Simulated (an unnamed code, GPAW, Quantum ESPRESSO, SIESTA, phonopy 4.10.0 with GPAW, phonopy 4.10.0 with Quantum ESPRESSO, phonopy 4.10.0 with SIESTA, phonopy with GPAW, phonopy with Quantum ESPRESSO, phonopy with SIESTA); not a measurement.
**AlBiTe3 (Pm-3m): frozen phonons in the unit cell**

Wanted: relaxed cell and Γ modes of AlBiTe3 (Pm-3m), from more than one program.

Calculated with Quantum ESPRESSO 7.5; DFT LDA, scalar-relativistic, plane waves, PseudoDojo norm-conserving pseudopotentials (first level).

This is a report of a sequence of runs, with most program output left out.

The structure was built from a prototype and need not be the compound's stable phase.

## Step 1: The structure

The structure is cubic, space group Pm-3m (No. 221). Conventional cell: a = 5.335 Å, b = 5.335 Å, c = 5.335 Å, α = 90.00°, β = 90.00°, γ = 90.00°. Nearest to Bi lie 12 Te at 3.77 Å. Al has 6 Te at 2.67 Å nearest. Te has 2 Al at 2.67 Å and 4 Bi at 3.77 Å nearest. Farther neighbours and most contacts between anions are not listed.

## Step 2: A probe with smearing

A cheap run with smearing and empty bands tells whether the crystal has a gap, which sets the smearing width and the k meshes later on.

This step: DFT LDA, scalar-relativistic, plane waves, PAW; PAW set soft_1 (unnamed code).

Input file input.yaml:

```yaml
crystal:
  lattice:
    - [5.335, 0.0, 0.0]
    - [0.0, 5.335, 0.0]
    - [0.0, 0.0, 5.335]
  atoms:
    - { symbol: Bi, position: [0.0, 0.0, 0.0] }
    - { symbol: Al, position: [0.5, 0.5, 0.5] }
    - { symbol: Te, position: [0.5, 0.5, 0.0] }
    - { symbol: Te, position: [0.5, 0.0, 0.5] }
    - { symbol: Te, position: [0.0, 0.5, 0.5] }
kpoints:
  mp_grid: { grid: [4, 4, 4] }
hamiltonian:
  xc: lda
  pseudopotentials: { kind: paw, paw: { folder: soft_1 }, xc_functional: pbe }
scf:
  occupations: { method: gaussian, width: 0.1 }
output:
  forces: true
  stress: true
  eigenvalues: true
```

Run with:

```
$ dft run input.yaml --threads 4 --pin off --max-ram 9216MiB --backend cpu --events-out ev --progress --plain --runs-dir out
```

It took 1.7 s on 4 threads of Arm Neoverse N1, shared host; peak memory 0.44 GiB.

Numbers from this step:

| Property | Result |
| --- | --- |
| pressure | -3.169 GPa |
| volume per atom | 30.37 Å³ |
| gap on the k-mesh | 0 eV |

No gap opens on this mesh, so smearing is kept; the start stands at -3.2 GPa.

## Step 3: Relaxing the cell, Quantum ESPRESSO LDA

A level has its own equilibrium cell, which is sought here; levels that aren't relaxed below take the first one's cell. Plane waves with PseudoDojo NC potentials: the basis doesn't move with the atoms and converges with the cutoff.

This step: DFT LDA, scalar-relativistic, plane waves, PseudoDojo norm-conserving pseudopotentials (Quantum ESPRESSO 7.5).

Input file relax.py:

```python
import os
import numpy as np
from ase.io import read, write
from ase.calculators.espresso import Espresso, EspressoProfile
from ase.constraints import FixSymmetry
from ase.optimize import BFGS
from ase.filters import FrechetCellFilter

def calculator(label):
    return Espresso(profile=EspressoProfile(command='mpirun -n 4 pw.x -nk 4', pseudo_dir=os.path.abspath('pseudo')), directory=label,
                    pseudopotentials={'Bi': 'Bi.upf', 'Al': 'Al.upf', 'Te': 'Te.upf'}, kpts=(8, 8, 8),
                    input_data=dict(ecutwfc=86.0, ecutrho=344.0, occupations='smearing', smearing='fd', degauss=0.00735, conv_thr=1e-10,
                                    mixing_beta=0.7, electron_maxstep=200, tprnfor=True, tstress=True, disk_io='none'))

atoms = read('POSCAR')
atoms.set_constraint(FixSymmetry(atoms, symprec=1e-3))
atoms.calc = calculator('relax')
opt = BFGS(FrechetCellFilter(atoms), trajectory='relax.traj')
if not opt.run(fmax=0.002, steps=80):
    raise RuntimeError('relaxation not converged')
print('cell', atoms.cell.cellpar().round(4), 'volume per atom', round(atoms.get_volume() / len(atoms), 4))
```

Input file POSCAR:

```
Bi Al Te
 1.0000000000000000
     5.3350000000000000    0.0000000000000000    0.0000000000000000
     0.0000000000000000    5.3350000000000000    0.0000000000000000
     0.0000000000000000    0.0000000000000000    5.3350000000000000
 Bi  Al  Te 
   1   1   3
Direct
  0.0000000000000000  0.0000000000000000  0.0000000000000000
  0.5000000000000000  0.5000000000000000  0.5000000000000000
  0.5000000000000000  0.5000000000000000  0.0000000000000000
  0.5000000000000000  0.0000000000000000  0.5000000000000000
  0.0000000000000000  0.5000000000000000  0.5000000000000000
```

Run with:

```
$ python relax.py
```

Step by step:

```csv
step,energy less that of the first step (eV),volume (Å³)
1,0.0000,151.85
2,-0.0149,151.07
3,-0.1039,141.02
4,-0.1047,141.90
5,-0.1047,141.83
```

```
conventional cell, symmetrised  before  after  change
                         a (Å)   5.335  5.215  -2.2 %
                         b (Å)   5.335  5.215  -2.2 %
                         c (Å)   5.335  5.215  -2.2 %
              volume (Å³/atom)   30.37  28.37  -6.6 %
```

The relaxed structure:

```
Bi Al Te
1.0
     5.21507    0.00000    0.00000
     0.00000    5.21507    0.00000
     0.00000    0.00000    5.21507
Bi Al Te
1 1 3
Direct
  0.00000 0.00000 0.00000
  0.50000 0.50000 0.50000
  0.50000 0.50000 0.00000
  0.50000 0.00000 0.50000
  0.00000 0.50000 0.50000
```

Worked out from the results:

```yaml
volume_per_atom: 28.37 Å³
```

The cutoff is raised for this step, since the stress converges more slowly than the forces and a low one would shrink the cell.

## Step 4: Displaced cells, Quantum ESPRESSO LDA (own cell)

At the zone centre all cells move alike, so single atoms of the unit cell are moved, by 0.02 Å along the few directions that symmetry leaves unlike.

Input file forces.py:

```python
import os
import numpy as np
from ase.io import read, write
from ase.calculators.espresso import Espresso, EspressoProfile
from glob import glob

def calculator(label):
    return Espresso(profile=EspressoProfile(command='mpirun -n 4 pw.x -nk 4', pseudo_dir=os.path.abspath('pseudo')), directory=label,
                    pseudopotentials={'Bi': 'Bi.upf', 'Al': 'Al.upf', 'Te': 'Te.upf'}, kpts=(8, 8, 8),
                    input_data=dict(ecutwfc=68.0, ecutrho=272.0, occupations='smearing', smearing='fd', degauss=0.00735, conv_thr=1e-10,
                                    mixing_beta=0.7, electron_maxstep=200, tprnfor=True, tstress=False, disk_io='none'))

forces = []
for name in sorted(glob('POSCAR-*')):
    atoms = read(name, format='vasp')
    atoms.calc = calculator(name.replace('POSCAR', 'disp'))
    forces.append(atoms.get_forces())
    print(name, 'energy', round(atoms.get_potential_energy(), 6), 'eV  largest force', round(float(abs(forces[-1]).max()), 5), 'eV/A', flush=True)
np.save('forces.npy', np.array(forces))
```

Input file POSCAR:

```
Bi Al Te
 1.0000000000000000
     5.2150675000000000    0.0000000000000000    0.0000000000000000
     0.0000000000000000    5.2150675000000000    0.0000000000000000
     0.0000000000000000    0.0000000000000000    5.2150675000000000
 Bi  Al  Te 
   1   1   3
Direct
  0.0000000000000000  0.0000000000000000  0.0000000000000000
  0.5000000000000000  0.5000000000000000  0.5000000000000000
  0.5000000000000000  0.5000000000000000  0.0000000000000000
  0.5000000000000000  0.0000000000000000  0.5000000000000000
  0.0000000000000000  0.5000000000000000  0.5000000000000000
```

Input file displace.py:

```python
import phonopy
from phonopy.interface.calculator import read_crystal_structure, write_supercells_with_displacements

cell, info = read_crystal_structure('POSCAR', interface_mode='vasp')
ph = phonopy.Phonopy(cell, supercell_matrix=[1, 1, 1], primitive_matrix='P')
ph.generate_displacements(distance=0.02)
write_supercells_with_displacements('vasp', ph.supercell, ph.supercells_with_displacements)
ph.save('phonopy_disp.yaml')
print(len(ph.supercells_with_displacements), 'displaced supercells of', len(ph.supercell), 'atoms')
```

Run with:

```
$ python displace.py
$ python forces.py
```

The largest force components lie between 0.038 and 0.18 eV/Å.

## Step 5: From forces to phonons, Quantum ESPRESSO LDA (own cell)

Forces over shifts give the constants, symmetry fills in the rest, and the drift of the forces is removed so that the acoustic modes vanish at Γ.

Input file phonons.py:

```python
import numpy as np
import phonopy

ph = phonopy.load('phonopy_disp.yaml', produce_fc=False, is_nac=False)
f = np.load('forces.npy')
ph.forces = f - f.mean(axis=1, keepdims=True)
ph.produce_force_constants()
ph.symmetrize_force_constants()
ph.run_qpoints([[0, 0, 0]])
print('THz', np.round(ph.qpoints.frequencies[0], 3))
ph.set_irreps([0, 0, 0], degeneracy_tolerance=0.05)
ph.show_irreps()
```

Run with:

```
$ python phonons.py
```

Worked out from the results:

| Quantity | Value |
| --- | --- |
| highest optical zone-centre mode (no LO-TO term) | 307.3 cm⁻¹ |
| lowest optical zone-centre mode | -71.26 cm⁻¹ |

No LO-TO term; unit eigenvectors of the mass-weighted matrix. The modes at Γ (shares of kinetic energy by element, %) (negative means imaginary):

```csv
mode,frequency (cm⁻¹),symmetry,Bi %,Al %,Te %
1,-71.3,T1u,50,1,49
2,-71.3,T1u,50,1,49
3,-71.3,T1u,50,1,49
4,-54.0,T2u,0,0,100
5,-54.0,T2u,0,0,100
6,-54.0,T2u,0,0,100
7,0.0,T1u,34,4,62
8,0.0,T1u,34,4,62
9,0.0,T1u,34,4,62
10,24.7,T1u,16,22,62
11,24.7,T1u,16,22,62
12,24.7,T1u,16,22,62
13,307.3,T1u,0,72,28
14,307.3,T1u,0,72,28
15,307.3,T1u,0,72,28
```

Displacements in mode 3 (-71.3 cm⁻¹), the largest set to 1:
```
Bi1  0.01  0.00  1.00
Al2  0.00  0.00  0.38
Te3 -0.01  0.00  0.06
Te4 -0.01  0.00 -0.89
Te5  0.00  0.00 -0.89
```

Displacements in mode 12 (24.7 cm⁻¹), the largest set to 1:
```
Bi1  0.03 -0.18 -0.30
Al2 -0.08  0.59  1.00
Te3  0.02 -0.12  0.70
Te4  0.02  0.41 -0.21
Te5 -0.06 -0.12 -0.21
```

The lowest optical mode at Γ is imaginary, 71i cm⁻¹.

## Step 6: Forces on displaced atoms, SIESTA LDA SZP

Strictly confined atomic orbitals (SZP) keep the basis small; forces then carry an error of the basis and a ripple from the real-space grid.

This step: DFT LDA, numerical atomic orbitals (SZP), PseudoDojo norm-conserving pseudopotentials converted to PSML (SIESTA 5.4.2).

Input file forces.py:

```python
import os
import numpy as np
from ase.io import read, write
from ase.units import Rydberg
from ase.calculators.siesta import Siesta
from ase.calculators.siesta.parameters import Species
from glob import glob

def calculator(label):
    return Siesta(label='siesta', directory=label, command='mpirun -n 4 siesta < PREFIX.fdf > PREFIX.out', xc='PW92', basis_set='SZP',
                  energy_shift=0.002 * Rydberg, mesh_cutoff=800 * Rydberg, spin='non-polarized', pseudo_path=os.path.abspath('pseudo'), symlink_pseudos=True,
                  species=[Species(symbol=e, basis_set='SZP', pseudopotential=e + '.psml') for e in ['Bi', 'Al', 'Te']],
                  fdf_arguments={'kgrid.MonkhorstPack': ['8 0 0 0.0', '0 8 0 0.0', '0 0 8 0.0'], 'SCF.DM.Tolerance': 1e-6, 'MaxSCFIterations': 200, 'SCF.MustConverge': True,
                                 'ElectronicTemperature': '0.1 eV', 'SCF.Mixer.Weight': 0.2, 'SCF.Mixer.History': 8, 'Diag.ParallelOverK': True,
                                 'Grid.CellSampling': ['0.5 0.5 0.0', '0.5 0.0 0.5', '0.0 0.5 0.5']})

forces = []
for name in sorted(glob('POSCAR-*')):
    atoms = read(name, format='vasp')
    atoms.calc = calculator(name.replace('POSCAR', 'disp'))
    forces.append(atoms.get_forces())
    print(name, 'energy', round(atoms.get_potential_energy(), 6), 'eV  largest force', round(float(abs(forces[-1]).max()), 5), 'eV/A', flush=True)
np.save('forces.npy', np.array(forces))
```

POSCAR is that of step 4.

displace.py is that of step 4.

Run with:

```
$ python displace.py
$ python forces.py
```

Numbers from this step:

```yaml
net_force_left_over_by_displaced_cell: 1.00e-5, 2.00e-5, 1.00e-5 eV/Å
```

The largest force components lie between 0.029 and 0.25 eV/Å.

## Step 7: From forces to phonons, SIESTA LDA SZP

phonons.py is that of step 5.

Run with:

```
$ python phonons.py
```

Worked out from the results:

* highest optical zone-centre mode (no LO-TO term): 364.2 cm⁻¹
* lowest optical zone-centre mode: -63.09 cm⁻¹

No LO-TO term; unit eigenvectors of the mass-weighted matrix. The modes at Γ (shares of kinetic energy by element, %) (negative means imaginary):

```
mode  frequency (cm⁻¹)  symmetry  Bi %  Al %  Te %
   1             -63.1       T1u    52     1    47
   2             -63.1       T1u    52     1    47
   3             -63.1       T1u    52     1    47
   4             -46.9       T2u     0     0   100
   5             -46.9       T2u     0     0   100
   6             -46.9       T2u     0     0   100
   7               0.0       T1u    34     4    62
   8               0.0       T1u    34     4    62
   9               0.0       T1u    34     4    62
  10              38.1       T1u    14    21    64
  11              38.1       T1u    14    21    64
  12              38.1       T1u    14    21    64
  13             364.2       T1u     0    74    26
  14             364.2       T1u     0    74    26
  15             364.2       T1u     0    74    26
```

The highest optical mode goes from 307 cm⁻¹ in the first level to 364 cm⁻¹ in the same cell.

## Step 8: Side by side: Quantum ESPRESSO LDA PseudoDojo 68 (own cell) and SIESTA LDA SZP

Both runs label their modes, so like is set beside like.

Worked out from the results:

```yaml
root_mean_square_difference: 29.71 cm⁻¹
largest_difference: 56.88 cm⁻¹
```

Optical modes, paired by symmetry label. Frequencies side by side, by row:

| q (reciprocal lattice) | mode | Quantum ESPRESSO LDA PseudoDojo 68 (own cell) (cm⁻¹) | SIESTA LDA SZP (cm⁻¹) |
| --- | --- | --- | --- |
| 0 0 0 | 1 | -71.26 | -63.09 |
| 0 0 0 | 2 | -71.26 | -63.09 |
| 0 0 0 | 3 | -71.26 | -63.09 |
| 0 0 0 | 4 | -54.01 | -46.9 |
| 0 0 0 | 5 | -54.01 | -46.9 |
| 0 0 0 | 6 | -54.01 | -46.9 |
| 0 0 0 | 10 | 24.74 | 38.07 |
| 0 0 0 | 11 | 24.74 | 38.07 |
| 0 0 0 | 12 | 24.74 | 38.07 |
| 0 0 0 | 13 | 307.3 | 364.2 |
| 0 0 0 | 14 | 307.3 | 364.2 |
| 0 0 0 | 15 | 307.3 | 364.2 |

The largest difference on the solved modes is 56.9 cm⁻¹, 19 % of the first level's highest frequency, on a mode that goes from 307 to 364 cm⁻¹.

## Step 9: Displaced cells, GPAW LDA szp(dzp)

Atomic orbitals (szp(dzp)) on a grid make a smaller and less complete basis than plane waves.

This step: DFT LDA, scalar-relativistic, numerical atomic orbitals (szp(dzp)), GPAW PAW setups (GPAW 26.7.0).

Input file forces.py:

```python
import os
import numpy as np
from ase.io import read, write
from gpaw import GPAW, FermiDirac
from glob import glob
from ase.parallel import parprint, world

def calculator(label):
    return GPAW(mode='lcao', basis='szp(dzp)', h=0.14, xc='LDA', kpts={'size': (8, 8, 8), 'gamma': True},
                occupations=FermiDirac(0.1), convergence={'density': 1e-7}, maxiter=200, txt=label + '.txt')

forces = []
for name in sorted(glob('POSCAR-*')):
    atoms = read(name, format='vasp')
    atoms.calc = calculator(name.replace('POSCAR', 'disp'))
    forces.append(atoms.get_forces())
    parprint(name, 'energy', round(atoms.get_potential_energy(), 6), 'eV  largest force', round(float(abs(forces[-1]).max()), 5), 'eV/A', flush=True)
if world.rank == 0:
    np.save('forces.npy', np.array(forces))
```

POSCAR is that of step 6.

displace.py is that of step 6.

Run with:

```
$ python displace.py
$ mpirun -n 4 gpaw python forces.py
```

Numbers from this step:

| Property | Result |
| --- | --- |
| net force left over, by displaced cell | 0.00227, 0.00244, 0.00329 eV/Å |

The largest force components lie between 0.038 and 0.22 eV/Å.

## Step 10: From forces to phonons, GPAW LDA szp(dzp)

phonons.py is that of step 7.

Run with:

```
$ python phonons.py
```

Numbers from this step:

- highest optical zone-centre mode (no LO-TO term): 343.7 cm⁻¹
- lowest optical zone-centre mode: -73.37 cm⁻¹

No LO-TO term; unit eigenvectors of the mass-weighted matrix. Modes at Γ, with each element's share of the kinetic energy (negative means imaginary):

| mode | frequency (cm⁻¹) | symmetry | Bi % | Al % | Te % |
| --- | --- | --- | --- | --- | --- |
| 1 | -73.4 | T1u | 46 | 2 | 52 |
| 2 | -73.4 | T1u | 46 | 2 | 52 |
| 3 | -73.4 | T1u | 46 | 2 | 52 |
| 4 | -53.6 | T2u | 0 | 0 | 100 |
| 5 | -53.6 | T2u | 0 | 0 | 100 |
| 6 | -53.6 | T2u | 0 | 0 | 100 |
| 7 | 0.0 | T1u | 34 | 4 | 62 |
| 8 | 0.0 | T1u | 34 | 4 | 62 |
| 9 | 0.0 | T1u | 34 | 4 | 62 |
| 10 | 23.0 | T1u | 20 | 22 | 58 |
| 11 | 23.0 | T1u | 20 | 22 | 58 |
| 12 | 23.0 | T1u | 20 | 22 | 58 |
| 13 | 343.7 | T1u | 0 | 72 | 28 |
| 14 | 343.7 | T1u | 0 | 72 | 28 |
| 15 | 343.7 | T1u | 0 | 72 | 28 |

The highest optical mode goes from 307 cm⁻¹ in the first level to 344 cm⁻¹ in the same cell.

## Step 11: The two compared: Quantum ESPRESSO LDA PseudoDojo 68 (own cell) and GPAW LDA szp(dzp)

Numbers from this step:

```yaml
root_mean_square_difference: 18.25 cm⁻¹
largest_difference: 36.4 cm⁻¹
```

Optical modes, paired by symmetry label. Frequencies side by side, by row:

```
q (reciprocal lattice)  mode  Quantum ESPRESSO LDA PseudoDojo 68 (own cell) (cm⁻¹)  GPAW LDA szp(dzp) (cm⁻¹)
                 0 0 0     1                                                -71.26                    -73.37
                 0 0 0     2                                                -71.26                    -73.37
                 0 0 0     3                                                -71.26                    -73.37
                 0 0 0     4                                                -54.01                     -53.6
                 0 0 0     5                                                -54.01                     -53.6
                 0 0 0     6                                                -54.01                     -53.6
                 0 0 0    10                                                 24.74                     23.03
                 0 0 0    11                                                 24.74                     23.03
                 0 0 0    12                                                 24.74                     23.03
                 0 0 0    13                                                 307.3                     343.7
                 0 0 0    14                                                 307.3                     343.7
                 0 0 0    15                                                 307.3                     343.7
```

The largest difference on the solved modes is 36.4 cm⁻¹, 12 % of the first level's highest frequency, on a mode that goes from 307 to 344 cm⁻¹.

## Step 12: The ladder

Results are set side by side.

Optical modes at the zone centre, no LO-TO term. Levels:

| level | volume (Å³/atom) | highest (cm⁻¹) | median (cm⁻¹) | lowest optical (cm⁻¹) | imaginary modes |
| --- | --- | --- | --- | --- | --- |
| Quantum ESPRESSO LDA PseudoDojo 68 (own cell) | 28.37 | 307.3 | -14.6 | -71.3 | 6 |
| SIESTA LDA SZP | 28.37 | 364.2 | -4.4 | -63.1 | 6 |
| GPAW LDA szp(dzp) | 28.37 | 343.7 | -15.3 | -73.4 | 6 |

The highest mode spans 307.3 to 364.2 cm⁻¹ over the rows.

## Step 13: What came out

| Item | Value |
| --- | --- |
| space group after relaxation | Pm-3m |
| highest and lowest optical mode, Quantum ESPRESSO LDA PseudoDojo 68 (own cell) | 307 and -71 cm⁻¹ |
| highest and lowest optical mode, SIESTA LDA SZP | 364 and -63 cm⁻¹ |
| highest and lowest optical mode, GPAW LDA szp(dzp) | 344 and -73 cm⁻¹ |
| highest optical zone-centre mode (no LO-TO term) (first level) | 307.3 cm⁻¹ |

In words: With Quantum ESPRESSO LDA the optical modes of AlBiTe3 at the zone centre run from 71i to 307 cm⁻¹, so the structure is a saddle point at this level. In the first level's cell, GPAW LDA szp(dzp) misses Quantum ESPRESSO LDA PseudoDojo 68 by 5.9 %, and SIESTA LDA SZP, the farthest, misses it by 9.7 % of its highest frequency (root mean square). SIESTA LDA SZP and GPAW LDA szp(dzp) stand 4.6 % apart by the same measure. Imaginary modes count as negative numbers here; near zero a small change of the force constants moves a frequency far, so these shares overstate differences in soft modes and another measure could rank the levels otherwise. Every level has imaginary modes at the zone centre, so this structure is a saddle point. These are harmonic frequencies at zero temperature: anharmonic shifts and linewidths and thermal expansion are left out. Spin-orbit coupling is left out, which can matter for the heavy elements here. The functional closes or nearly closes the gap here, so the crystal was run with smearing as for a metal, whatever it is in nature. The unnamed code's run uses PAW files made for PBE under another functional. The structure is a hypothetical one, built on a prototype. The electrons are smeared by 0.1 eV in the forces, which acts like an electron temperature; in a metal or semimetal, modes can move by several per cent with it and with the k mesh.

[Host names and launcher messages were left out of these logs when they were recorded.]

[Logs are printed without paths, hosts, clocks, repeated set-up lines and the standing remarks that a program may print on its own settings, such as how far it seeks lower states.]

[Hosts, paths, dates, database ids (printed as entryN), source tags and the programs' standing remarks are cut or masked in the printed files.]
